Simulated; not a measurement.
# Dielectric response of LiBr (001) films, part 2 of 5

Wanted: ε of rocksalt LiBr (001) by finite fields on slabs, and the band edges against the vacuum where run.

Plane-wave DFT, r2SCAN, built-in PAW.

So far, gap on the k-mesh (eV): step 2 (relaxing the film, 6 atoms, units 3) 5.68; step 3 (single point on the relaxed film, 6 atoms, units 3) 5.68.

**4. Single point, 6 atoms, units 3, field 0.1 V/Å**

A sawtooth potential applies the field, turning back in the middle of the vacuum. With the dipole correction the typed value is the field outside the slab. The induced dipole is small, so the SCF threshold is tight.

File input.yaml:

```yaml
crystal:
  lattice:
    - [3.8890873, 0.0, 0.0]
    - [0.0, 3.8890873, 0.0]
    - [0.0, 0.0, 23.5]
  atoms:
    - { symbol: Li, position: [0.5, 0.5, 0.3895865931] }
    - { symbol: Br, position: [0.0, 0.0, 0.3816693849] }
    - { symbol: Li, position: [0.0, 0.0, 0.4999999998] }
    - { symbol: Br, position: [0.5, 0.5, 0.5] }
    - { symbol: Li, position: [0.5, 0.5, 0.6104134067] }
    - { symbol: Br, position: [0.0, 0.0, 0.6183306155] }
kpoints:
  mp_grid: { grid: [8, 8, 1] }
hamiltonian:
  xc: r2scan
scf:
  occupations: { method: fixed }
  convergence: { dr2_threshold: 1.0e-10 }
efield:
  axis: 3
  dipole_correction: true
  ramp_position: 0.97
  ramp_width: 0.06
  amplitude: 0.1
output:
  write_potential: true
  write_density: true
  volumetric_format: npy
```

Run with:

```
> dft run input.yaml --threads 4 --pin off --max-ram 8192MiB --backend cpu --events-out ev --progress --plain --runs-dir out
```

Numbers of over 12 decimals in the logs are rounded to 6 here.

The log of the run:

```text
[...]
Crystal: 6 atoms, lattice volume = 355.438 Å³
Basis set: ecut = 500 eV, 8949 PW (Γ), exchange–correlation on 120×120×720 points (64 copies of the dense FFT grid, shifted against one another)
Bands: 21, of which v1, the nominal top of the filled ones, is band 15 counted from 1 (14 counted from 0)
Symmetry: 8 space group operations
k-points: 15 of 64
[...]
SCF iter   1: F=—  HF=-9004.028105 eV  |F-HF|=—  |Δ(HF+E_count)|=         —  Δρ=1.61e-3  dr2=2.39e-2  dr2_τ=8.10e-3  ethr=1.77e-3  p=-0.000 e·Å  D=-2.88e-7 V/Å  ΔV_dip=0.00 eV  dr2_dipole=5.77e-3  V_vac-E_F(+/−)=7.87/5.73 eV  ⟨swp⟩=6.5  Hψ=1683  notcnv=0  defer=52
[...]
SCF iter  11: F=-9004.082038 eV  HF=-9004.082038 eV  |F-HF|=1.09e-11  |Δ(HF+E_count)|=  5.46e-11  Δρ=7.46e-9  dr2=3.48e-13  dr2_τ=1.44e-14  ethr=1.00e-12  p=0.050 e·Å  D=2.55e-2 V/Å  ΔV_dip=-0.60 eV  dr2_dipole=1.90e-14  V_vac-E_F(+/−)=7.57/6.03 eV  ⟨swp⟩=3.2  Hψ=892  notcnv=0
SCF 1 converged in 11 iterations: F = -9004.082038 eV  dr2 = 3.48e-13
[...]
SCF converged after 11 iterations
[...]
Free energy (F): -9004.082038 eV
[...]
Internal energy: -9004.082038 eV  (E = F + TS)
E sigma→0 (E₀):  -9004.082038 eV
Fermi energy:    -3.822974 eV
Dipole field:    D = 0.025453 V/Å  (p = 0.049996 e·Å, saw-weighted, corrected)
Work function:   not extracted (applied field tilts the vacuum); planar V_es + V_field profile in the machine report
[...]
--- Band table (eV; the first three rows and the last of 15) ---
  k-point 0: bands = [... 11 lower, -4.2605, -4.2132, -3.9575, -3.9575, 1.7294, 2.2838, 2.8604, 3.5243, ... 2 higher]
  k-point 1: bands = [... 11 lower, -4.2475, -4.2162, -4.0806, -3.9352, 2.0087, 2.4347, 3.0179, 3.6078, ... 2 higher]
  k-point 2: bands = [... 11 lower, -4.4049, -4.1616, -4.1088, -3.8867, 2.4824, 2.8324, 3.3357, 3.5080, ... 2 higher]
  k-point 14: bands = [... 11 lower, -5.2601, -5.2601, -4.5360, -4.3626, 3.1710, 3.5984, 3.8035, 4.3326, ... 2 higher]
```

Wall time 21 s (4 threads of Arm Neoverse N1, shared host); peak memory 1.1 GiB; 83 s of CPU time.

This step gave:

* gap on the k-mesh: 5.552 eV
* dipole along the normal: 0.05000 e·Å

The dipole is 0.0500 e·Å, and the gap on the mesh 5.552 eV.

**5. Atoms held, 6 atoms, units 3, field -0.1 V/Å**

Changes to input.yaml since step 4:

```diff
@@ -24,3 +24,3 @@
   ramp_width: 0.06
-  amplitude: 0.1
+  amplitude: -0.1
 output:
```

The log of the run:

```text
[...]
Crystal: 6 atoms, lattice volume = 355.438 Å³
Basis set: ecut = 500 eV, 8949 PW (Γ), exchange–correlation on 120×120×720 points (64 copies of the dense FFT grid, shifted against one another)
Bands: 21, of which v1, the nominal top of the filled ones, is band 15 counted from 1 (14 counted from 0)
Symmetry: 8 space group operations
k-points: 15 of 64
[...]
k-point 0: bands = [... 11 lower, -4.2605, -4.2132, -3.9575, -3.9575, 1.7294, 2.2838, 2.8604, 3.5243, ... 2 higher]
  k-point 1: bands = [... 11 lower, -4.2475, -4.2162, -4.0806, -3.9352, 2.0087, 2.4347, 3.0179, 3.6078, ... 2 higher]
  k-point 2: bands = [... 11 lower, -4.4049, -4.1616, -4.1088, -3.8867, 2.4824, 2.8324, 3.3357, 3.5080, ... 2 higher]
  k-point 14: bands = [... 11 lower, -5.2601, -5.2601, -4.5360, -4.3626, 3.1710, 3.5984, 3.8035, 4.3326, ... 2 higher]
[key lines of the parts left out:]
SCF converged after 11 iterations
Free energy (F): -9004.082038 eV
Fermi energy:    -3.822974 eV
Dipole field:    D = -0.025453 V/Å  (p = -0.049996 e·Å, saw-weighted, corrected)
```

Wall time 21 s (4 threads); peak memory 1.1 GiB; 82 s of CPU time.

The dipole is -0.0500 e·Å, and the gap on the mesh 5.552 eV.

**6. Response with the atoms held, 6 atoms, units 3**

This step: plane-wave DFT, r2SCAN, built-in PAW; response to a field along the normal, atoms held.

The two fields give this film's response with the atoms held: the electronic part.

Numbers from this step:

- equivalent conductor thickness p/(ε₀AE): 5.981 Å
- distance between the outer atoms: 5.562 Å
- thickness: 8.25 Å

Local field over the applied field, running mean. From the potentials at -0.1 and 0.1 V/Å; running mean over 2.75 Å, taken twice. Table of local field over applied field by z:

```csv
z (Å),local field over applied field
4.5,0.995
5.0,0.986
5.5,0.964
6.0,0.920
6.5,0.850
7.0,0.756
7.5,0.646
8.0,0.534
8.5,0.438
9.0,0.368
9.5,0.326
10.0,0.308
10.5,0.306
11.0,0.309
11.5,0.312
12.0,0.312
12.5,0.309
13.0,0.306
13.5,0.308
14.0,0.326
14.5,0.368
15.0,0.438
15.5,0.534
16.0,0.646
16.5,0.756
17.0,0.850
17.5,0.920
18.0,0.964
18.5,0.986
19.0,0.995
```

Electrons, planar mean, per unit field. Table of induced electron density by z:

z (Å), induced electron density (e/Å³ per V/Å) and a bar from the least value:
```
      4.5    0.00000 ###############
      5.0    0.00001 ###############
      5.5    0.00004 ###############
      6.0    0.00014 ################
      6.5    0.00042 #################
      7.0    0.00116 ####################
      7.5    0.00252 ##########################
      8.0    0.00338 ##############################
      8.5    0.00138 #####################
      9.0    0.00003 ###############
      9.5   -0.00122 ##########
     10.0   -0.00165 ########
     10.5    0.00044 #################
     11.0    0.00155 ######################
     11.5    0.00072 ##################
     12.0   -0.00072 ############
     12.5   -0.00155 ########
     13.0   -0.00044 #############
     13.5    0.00165 ######################
     14.0    0.00122 ####################
     14.5   -0.00003 ###############
     15.0   -0.00138 #########
     15.5   -0.00338 
     16.0   -0.00252 ####
     16.5   -0.00116 ##########
     17.0   -0.00042 #############
     17.5   -0.00014 ##############
     18.0   -0.00004 ###############
     18.5   -0.00001 ###############
     19.0    0.00000 ###############
```

By hand: between -0.1 and 0.1 V/Å the dipole changes by 0.09999 e·Å, a slope of 0.5000 e·Å²/V. A perfect conductor of thickness t has p = ε₀AEt, so t = 180.95 × 0.5000 / 15.125 = 5.98 Å (e/ε₀ = 180.95 V·Å, A in Å²).

The induced dipole is that of a conductor 5.98 Å thick.

**7. Field on, atoms free, 6 atoms, field 0.05 V/Å**

This step: plane-wave DFT, r2SCAN, built-in PAW.

Now the atoms may follow the field. A weak field makes forces of meV/Å to tens of meV/Å, so the force tolerance is set well below the usual one.

Changes to input.yaml since step 5:

```diff
@@ -24,3 +24,6 @@
   ramp_width: 0.06
-  amplitude: -0.1
+  amplitude: 0.05
+relax:
+  f_tol: 0.0006
+  max_steps: 70
 output:
```

The log of the run:

```text
[...]
Crystal: 6 atoms, lattice volume = 355.438 Å³
Basis set: ecut = 500 eV, 8949 PW (Γ), exchange–correlation on 120×120×720 points (64 copies of the dense FFT grid, shifted against one another)
Bands: 21, of which v1, the nominal top of the filled ones, is band 15 counted from 1 (14 counted from 0)
Symmetry: 8 space group operations
k-points: 15 of 64
[...]
SCF iter   1: F=—  HF=-9004.022475 eV  |F-HF|=—  |Δ(HF+E_count)|=         —  Δρ=1.51e-3  dr2=1.45e-2  dr2_τ=8.10e-3  ethr=1.77e-3  p=-0.000 e·Å  D=-3.20e-9 V/Å  ΔV_dip=0.00 eV  dr2_dipole=1.44e-3  V_vac-E_F(+/−)=7.48/6.41 eV  ⟨swp⟩=6.5  Hψ=1748  notcnv=0  defer=55
[...]
SCF iter   9: F=-9004.080163 eV  HF=-9004.080163 eV  |F-HF|=1.76e-10  |Δ(HF+E_count)|=   2.07e-9  Δρ=9.05e-8  dr2=3.21e-11  dr2_τ=1.93e-12  ethr=1.00e-12  p=0.025 e·Å  D=1.27e-2 V/Å  ΔV_dip=-0.30 eV  dr2_dipole=3.44e-15  V_vac-E_F(+/−)=7.24/6.47 eV  ⟨swp⟩=7.6  Hψ=1663  notcnv=0
SCF 1 converged in 9 iterations: F = -9004.080163 eV  dr2 = 3.21e-11
[...]
relax step   1: F+E_penalty+E_count = -9004.08016311 eV  Δ(F+E_penalty+E_count) = +0.000e0 eV  max|allowed force component| = 1.927e-2 eV/Å  Δτ_max = 0.0000 Å  (9 SCF iters, accepted)
[...]
SCF iter   8: F=-9004.079839 eV  HF=-9004.079839 eV  |F-HF|=2.40e-10  |Δ(HF+E_count)|=   1.67e-9  Δρ=1.59e-7  dr2=7.45e-11  dr2_τ=3.23e-12  ethr=1.00e-12  p=0.043 e·Å  D=2.21e-2 V/Å  ΔV_dip=-0.52 eV  dr2_dipole=4.51e-12  V_vac-E_F(+/−)=7.15/6.60 eV  ⟨swp⟩=7.2  Hψ=1600  notcnv=0
SCF 2 converged in 8 iterations: F = -9004.079839 eV  dr2 = 7.45e-11
relax step   2: F+E_penalty+E_count = -9004.07983887 eV  Δ(F+E_penalty+E_count) = +3.242e-4 eV  max|allowed force component| = 3.269e-2 eV/Å  Δτ_max = 0.0168 Å  (8 SCF iters, rejected (line search))
SCF iter   1: F=—  HF=-9004.079263 eV  |F-HF|=—  |Δ(HF+E_count)|=         —  Δρ=1.13e-4  dr2=3.30e-4  dr2_τ=1.90e-3  ethr=1.72e-5  p=0.043 e·Å  D=2.21e-2 V/Å  ΔV_dip=-0.52 eV  dr2_dipole=1.76e-4  V_vac-E_F(+/−)=7.15/6.60 eV  ⟨swp⟩=5.3  Hψ=851  notcnv=0  defer=60
[...]
SCF iter   8: F=-9004.080374 eV  HF=-9004.080374 eV  |F-HF|=5.46e-11  |Δ(HF+E_count)|=  6.02e-10  Δρ=7.25e-8  dr2=1.58e-11  dr2_τ=5.94e-13  ethr=1.00e-12  p=0.033 e·Å  D=1.69e-2 V/Å  ΔV_dip=-0.40 eV  dr2_dipole=1.19e-12  V_vac-E_F(+/−)=7.23/6.55 eV  ⟨swp⟩=7.0  Hψ=1575  notcnv=0
SCF 3 converged in 8 iterations: F = -9004.080374 eV  dr2 = 1.58e-11
relax step   3: F+E_penalty+E_count = -9004.08037375 eV  Δ(F+E_penalty+E_count) = -2.106e-4 eV  max|allowed force component| = 2.331e-3 eV/Å  Δτ_max = 0.0060 Å  (8 SCF iters, accepted)
[...]
relax step   4: F+E_penalty+E_count = -9004.08037593 eV  Δ(F+E_penalty+E_count) = -2.186e-6 eV  max|allowed force component| = 1.039e-3 eV/Å  Δτ_max = 0.0008 Å  (6 SCF iters, accepted)
SCF iter   1: F=—  HF=-9004.080396 eV  |F-HF|=—  |Δ(HF+E_count)|=         —  Δρ=7.50e-6  dr2=5.58e-7  dr2_τ=7.30e-7  ethr=2.54e-8  p=0.033 e·Å  D=1.70e-2 V/Å  ΔV_dip=-0.40 eV  dr2_dipole=3.53e-8  V_vac-E_F(+/−)=7.23/6.56 eV  ⟨swp⟩=2.0  Hψ=808  notcnv=0  defer=52
[...]
SCF iter   5: F=-9004.080377 eV  HF=-9004.080377 eV  |F-HF|=2.69e-10  |Δ(HF+E_count)|=   1.14e-9  Δρ=1.35e-7  dr2=6.62e-11  dr2_τ=1.74e-12  ethr=1.00e-12  p=0.033 e·Å  D=1.70e-2 V/Å  ΔV_dip=-0.40 eV  dr2_dipole=6.98e-12  V_vac-E_F(+/−)=7.23/6.56 eV  ⟨swp⟩=7.0  Hψ=1596  notcnv=0
SCF 5 converged in 5 iterations: F = -9004.080377 eV  dr2 = 6.62e-11
relax step   5: F+E_penalty+E_count = -9004.08037679 eV  Δ(F+E_penalty+E_count) = -8.550e-7 eV  max|allowed force component| = 2.974e-4 eV/Å  Δτ_max = 0.0009 Å  (5 SCF iters, accepted)
NSCF: frozen V_eff on 15 k-points
[...]
SCF iter   3: F=-9004.080377 eV  HF=-9004.080377 eV  |F-HF|=1.82e-12  |Δ(HF+E_count)|=  1.42e-10  Δρ=1.23e-8  dr2=6.57e-13  dr2_τ=2.16e-14  ethr=1.00e-12  p=0.033 e·Å  D=1.70e-2 V/Å  ΔV_dip=-0.40 eV  dr2_dipole=1.92e-14  V_vac-E_F(+/−)=7.23/6.56 eV  ⟨swp⟩=5.1  Hψ=1434  notcnv=0
SCF 6 converged in 3 iterations: F = -9004.080377 eV  dr2 = 6.57e-13
[...]
SCF converged after 3 iterations
[...]
Free energy (F): -9004.080377 eV
[...]
Internal energy: -9004.080377 eV  (E = F + TS)
E sigma→0 (E₀):  -9004.080377 eV
Fermi energy:    -3.899955 eV
Dipole field:    D = 0.017019 V/Å  (p = 0.033429 e·Å, saw-weighted, corrected)
Work function:   not extracted (applied field tilts the vacuum); planar V_es + V_field profile in the machine report
[...]
--- Forces (eV/Å), atoms counted from 1 ---
  atom   1  Li    -0.00000000    -0.00000000    -0.00000896
  atom   2  Br     0.00000000     0.00000000     0.00004809
  atom   3  Li     0.00000000     0.00000000     0.00008331
  atom   4  Br     0.00000000     0.00000000     0.00023028
  atom   5  Li    -0.00000000     0.00000000    -0.00026352
  atom   6  Br     0.00000000     0.00000000     0.00010406
  max |Σ_I F_I| component: 1.93e-4 eV/Å
--- Band table (eV; the first three rows and the last of 15) ---
  k-point 0: bands = [... 11 lower, -4.2437, -4.2184, -3.9759, -3.9759, 1.7741, 2.2661, 3.0428, 3.5258, ... 2 higher]
  k-point 1: bands = [... 11 lower, -4.2579, -4.1973, -4.0880, -3.9557, 2.0793, 2.3878, 3.2020, 3.6129, ... 2 higher]
  k-point 2: bands = [... 11 lower, -4.4005, -4.1720, -4.0804, -3.9162, 2.5850, 2.7494, 3.3533, 3.6945, ... 2 higher]
  k-point 14: bands = [... 11 lower, -5.2694, -5.2694, -4.4536, -4.4421, 3.1961, 3.5753, 3.8030, 4.3369, ... 2 higher]
--- Relaxed structure (5 steps of the walk, 4 accepted, 0 SCFs on fresh bases) ---
  F+E_penalty+E_count = -9004.08037679 eV   max|allowed force component| = 2.974e-4 eV/Å
  atoms:
    - { symbol: Li, position: [0.5, 0.5, 0.389650] }
    - { symbol: Br, position: [-3.2083903977540524e-19, 0.0, 0.381396] }
    - { symbol: Li, position: [2.691895681755219e-19, 0.0, 0.500229] }
    - { symbol: Br, position: [0.5, 0.5, 0.499930] }
    - { symbol: Li, position: [0.5, 0.5, 0.610627] }
    - { symbol: Br, position: [-1.9200527314723502e-19, 0.0, 0.618167] }
```

Elapsed: 60 s, on 4 threads; peak memory 1.2 GiB; 3.9 min of CPU time.

Step by step:

```csv
step,energy less that of the first step (eV),largest force component (eV/Å)
1,0.0000,0.0193
2,0.0003,0.0327
3,-0.0002,0.0023
4,-0.0002,0.0010
5,-0.0002,0.0003
```

Relaxation step 2 was tried and not accepted.

Forces are held to the 8 operations that the run works with; a distortion that breaks them can't arise in this run.

Final coordinates:

```xyz
6
Lattice="3.8891 0.0000 0.0000 0.0000 3.8891 0.0000 0.0000 0.0000 23.5000" Properties=species:S:1:pos:R:3
Li    1.9445    1.9445    9.1568
Br    0.0000    0.0000    8.9628
Li    0.0000    0.0000   11.7554
Br    1.9445    1.9445   11.7484
Li    1.9445    1.9445   14.3497
Br    0.0000    0.0000   14.5269
```

This step gave:

```yaml
gap_on_the_k_mesh: 5.674 eV
dipole_along_the_normal: 0.03343 e·Å
```

The relaxation took 5 steps and lowered the energy by 2.1e-4 eV; the largest force on the free atoms ends at 3.0e-4 eV/Å.

The dipole is 0.0334 e·Å, and the gap on the mesh 5.674 eV.

**8. Field on, atoms free, 6 atoms, field -0.05 V/Å**

The opposite sign, again from the field-free geometry; the difference of the two cancels what relaxes without a field.

Changes to input.yaml since step 7:

```diff
@@ -24,3 +24,3 @@
   ramp_width: 0.06
-  amplitude: 0.05
+  amplitude: -0.05
 relax:
```

The log of the run:

```text
[...]
Crystal: 6 atoms, lattice volume = 355.438 Å³
Basis set: ecut = 500 eV, 8949 PW (Γ), exchange–correlation on 120×120×720 points (64 copies of the dense FFT grid, shifted against one another)
Bands: 21, of which v1, the nominal top of the filled ones, is band 15 counted from 1 (14 counted from 0)
Symmetry: 8 space group operations
k-points: 15 of 64
[...]
F+E_penalty+E_count = -9004.08037679 eV   max|allowed force component| = 2.975e-4 eV/Å
  atoms:
    - { symbol: Li, position: [0.5, 0.5, 0.389373] }
    - { symbol: Br, position: [1.9200479592416746e-19, 0.0, 0.381833] }
    - { symbol: Li, position: [-2.691899670058148e-19, 0.0, 0.499771] }
    - { symbol: Br, position: [0.5, 0.5, 0.500070] }
    - { symbol: Li, position: [0.5, 0.5, 0.610350] }
    - { symbol: Br, position: [3.208385852335732e-19, 0.0, 0.618604] }
[key lines of the parts left out:]
SCF converged after 3 iterations
Free energy (F): -9004.080377 eV
Fermi energy:    -3.899955 eV
Dipole field:    D = -0.017019 V/Å  (p = -0.033429 e·Å, saw-weighted, corrected)
```

It took 60 s on 4 threads; peak memory 1.2 GiB.

Step by step:

```csv
step,energy less that of the first step (eV),largest force component (eV/Å)
1,0.0000,0.0193
2,0.0003,0.0327
3,-0.0002,0.0023
4,-0.0002,0.0010
5,-0.0002,0.0003
```

Relaxation step 2 was tried and not accepted.

Forces are held to the 8 operations that the run works with; a distortion that breaks them can't arise in this run.

The relaxed structure:

```xyz
6
Lattice="3.8891 0.0000 0.0000 0.0000 3.8891 0.0000 0.0000 0.0000 23.5000" Properties=species:S:1:pos:R:3
Li    1.9445    1.9445    9.1503
Br    0.0000    0.0000    8.9731
Li    0.0000    0.0000   11.7446
Br    1.9445    1.9445   11.7516
Li    1.9445    1.9445   14.3432
Br    0.0000    0.0000   14.5372
```

The relaxation took 5 steps and lowered the energy by 2.1e-4 eV; the largest force on the free atoms ends at 3.0e-4 eV/Å.

The dipole is -0.0334 e·Å, and the gap on the mesh 5.674 eV.

**9. Response with the atoms relaxed, 6 atoms, units 3**

This step: plane-wave DFT, r2SCAN, built-in PAW; response to a field along the normal, atoms relaxed.

The two relaxed runs give the static response.

This step gave:

- equivalent conductor thickness p/(ε₀AE): 7.999 Å
- distance between the outer atoms: 5.564 Å

Local field over the applied field, running mean. From the potentials at -0.05 and 0.05 V/Å; running mean over 2.75 Å, taken twice. Local field over applied field against z:

```
z (Å)  local field over applied field
  4.5                           0.994
  5.0                           0.976
  5.5                           0.910
  6.0                           0.782
  6.5                           0.710
  7.0                           0.663
  7.5                           0.548
  8.0                           0.431
  8.5                           0.437
  9.0                           0.402
  9.5                           0.218
 10.0                          0.0773
 10.5                          0.0409
 11.0                         -0.0181
 11.5                          -0.163
 12.0                          -0.163
 12.5                         -0.0181
 13.0                          0.0409
 13.5                          0.0773
 14.0                           0.218
 14.5                           0.402
 15.0                           0.437
 15.5                           0.431
 16.0                           0.548
 16.5                           0.663
 17.0                           0.710
 17.5                           0.782
 18.0                           0.910
 18.5                           0.976
 19.0                           0.994
```

The induced dipole is that of a conductor 8.00 Å thick.

(Continued in part 3 of 5.)

[Logs are printed without paths, hosts, clocks, repeated set-up lines and the standing remarks that a program may print on its own settings, such as how far it seeks lower states.]

[Hosts, paths, dates, database ids (printed as entryN), source tags and the programs' standing remarks are cut or masked in the printed files.]

[Maps of the electrostatic potential energy from the program leave out the sawtooth potential of an applied field or a dipole correction, so their vacuum need not be flat; planar profiles and work functions include it.]
